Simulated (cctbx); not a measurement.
# X-rays or neutrons for the lightest atoms?

Cell a = 3.1090 Å, b = 3.1090 Å, c = 23.6800 Å, α = 90.00°, β = 90.00°, γ = 120.00°; space group R-3m (no. 166); content Cr6 Al6 B9. The heavier atoms are placed; B is still missing.

The data are simulated with cctbx, not measured: Cu Kα, λ = 1.54184 Å, to d = 0.83 Å, 50 % of the full sphere, strongest reflection 5000 counts, noise from counting, a 3 % proportional error and a noise floor of 15 counts (s.d.); no absorption.

Refinement without B (map in e/Å³):

```text
Rint 0.037, 67 unique reflections to 0.83 A
cycle     R1     wR2    GooF  max shift (A)
   1  0.1680  0.3280   9.196   0.03838
   2  0.1509  0.2893   8.111   0.00020
final R1 0.1509 wR2 0.2893 GooF 8.111  parameters 4  data/parameter 16.8
atom        x        y        z      Ueq    occ   su(xyz)  su(Uiso or U11)
Cr1    0.66667  0.33333  0.20547   0.0256  1.000  0.00042  0.0030
Al1    0.66667  0.33333  0.03773   0.0242  1.000  0.00065  0.0040
difference map: max 8.17 min -0.91 rms 0.72
Q1    0.0000  0.0000  0.2160    6    8.18  1.81 A from Cr1
Q2    0.0000  0.0000  0.0000    3    8.17  2.01 A from Al1
Q3    0.0000  0.0000  0.1249    6    1.97  0.07 A from Cr1
Q4    0.0000  0.0000  0.3049    6    1.15  0.22 A from Al1
Q5    0.0000  0.0000  0.5000    3    0.73  2.02 A from Cr1
Q6    0.0000  0.3435  0.0000   18    0.52  1.36 A from Al1
Q7    0.1094  0.2187  0.9580   18    0.39  1.21 A from Al1
Q8    0.0254  0.2867  0.4331   36    0.39  1.37 A from Cr1
```

The data are simulated with cctbx, not measured: neutrons of λ = 1.17 Å, to d = 0.7 Å, 50 % of the full sphere, strongest reflection 5000 counts, noise from counting, a 3 % proportional error and a noise floor of 15 counts (s.d.); no absorption.

Refinement without B (map in fm/Å³; only maxima are listed):

```text
Rint 0.051, 101 unique reflections to 0.70 A
cycle     R1     wR2    GooF  max shift (A)
   1  0.6580  0.9043  20.484   0.01737
   3  0.6072  0.8853  20.056   0.00018
final R1 0.6072 wR2 0.8853 GooF 20.056  parameters 4  data/parameter 25.2
atom        x        y        z      Ueq    occ   su(xyz)  su(Uiso or U11)
Cr1    0.66667  0.33333  0.20550   0.0000  1.000  0.00179  0.0082
Al1    0.66667  0.33333  0.03738   0.0328  1.000  0.00350  0.0187
difference map: max 44.75 min -9.69 rms 3.33
Q1    0.0000  0.0000  0.2120    6   45.93  1.80 A from Cr1
Q2    0.0000  0.0000  0.0000    3   27.06  2.00 A from Al1
Q3    0.0000  0.0000  0.1255    6   19.13  0.05 A from Cr1
Q4    0.0000  0.0000  0.2989    6   17.01  0.07 A from Al1
Q5    0.0000  0.0000  0.3512    6   14.68  1.31 A from Al1
Q6    0.0000  0.0000  0.0913    6   10.86  0.86 A from Cr1
Q7    0.0000  0.0000  0.4194    6    9.50  2.05 A from Cr1
Q8    0.1235  0.2471  0.9375   18    2.52  1.28 A from Al1
```

**Question.** Where is B, and which data fix it better?

B sits at (0, 0, 0) and (2/3, 1/3, 0.1179). Adding it takes R1 from 0.151 to 0.017 with X-rays and from 0.607 to 0.035 with neutrons. Its largest coordinate s.u. is 0.00032 with X-rays and 0.00008 with neutrons, so neutrons fix it better in these data. In the X-ray map Q1 and Q2 mark it. In the neutron map Q1 and Q2 mark it.

Final neutron refinement:

```text
Rint 0.051, 101 unique reflections to 0.70 A
cycle     R1     wR2    GooF  max shift (A)
   1  0.1268  0.2657   6.114   0.04399
   2  0.0351  0.0715   1.645   0.00001
final R1 0.0351 wR2 0.0715 GooF 1.645  parameters 7  data/parameter 14.4
atom        x        y        z      Ueq    occ   su(xyz)  su(Uiso or U11)
Cr1    0.66667  0.33333  0.20576   0.0241  1.000  0.00012  0.0006
Al1    0.66667  0.33333  0.03742   0.0241  1.000  0.00012  0.0006
B1     0.00000  0.00000  0.00000   0.0318  1.000  0.00000  0.0006
B2     0.66667  0.33333  0.11786   0.0262  1.000  0.00008  0.0005
difference map: max 1.03 min -1.36 rms 0.18
Q1    0.0000  0.0000  0.2351    6    1.05  0.47 A from B2
Q2    0.0000  0.0000  0.4275    6    0.76  1.88 A from B2
Q3    0.0000  0.0000  0.0734    6    0.70  1.28 A from Cr1
Q4    0.0000  0.0000  0.0000    3    0.69  0.00 A from B1
Q5    0.0000  0.0000  0.2724    6    0.57  0.56 A from Al1
Q6    0.0000  0.0000  0.1966    6    0.47  0.45 A from B2
```

The model was made for the exercise: a known structure type with other elements put in, its volume estimated, not relaxed; displacement parameters are assumed.

Wall times in the study that this comes from, which may hold more runs than are used here (cctbx, Al2Cr2B3), all on 1 thread of Arm Neoverse V2, shared host:

| run | runs | wall time |
| --- | --- | --- |
| simulated reflections | 2 | 0.21 s each |
| refinement | 4 | 0.35 to 0.4 s each |

[Middle refinement cycles are left out of these outputs.]

[Logs are printed without paths, hosts, clocks, repeated set-up lines and the standing remarks that a program may print on its own settings, such as how far it seeks lower states.]
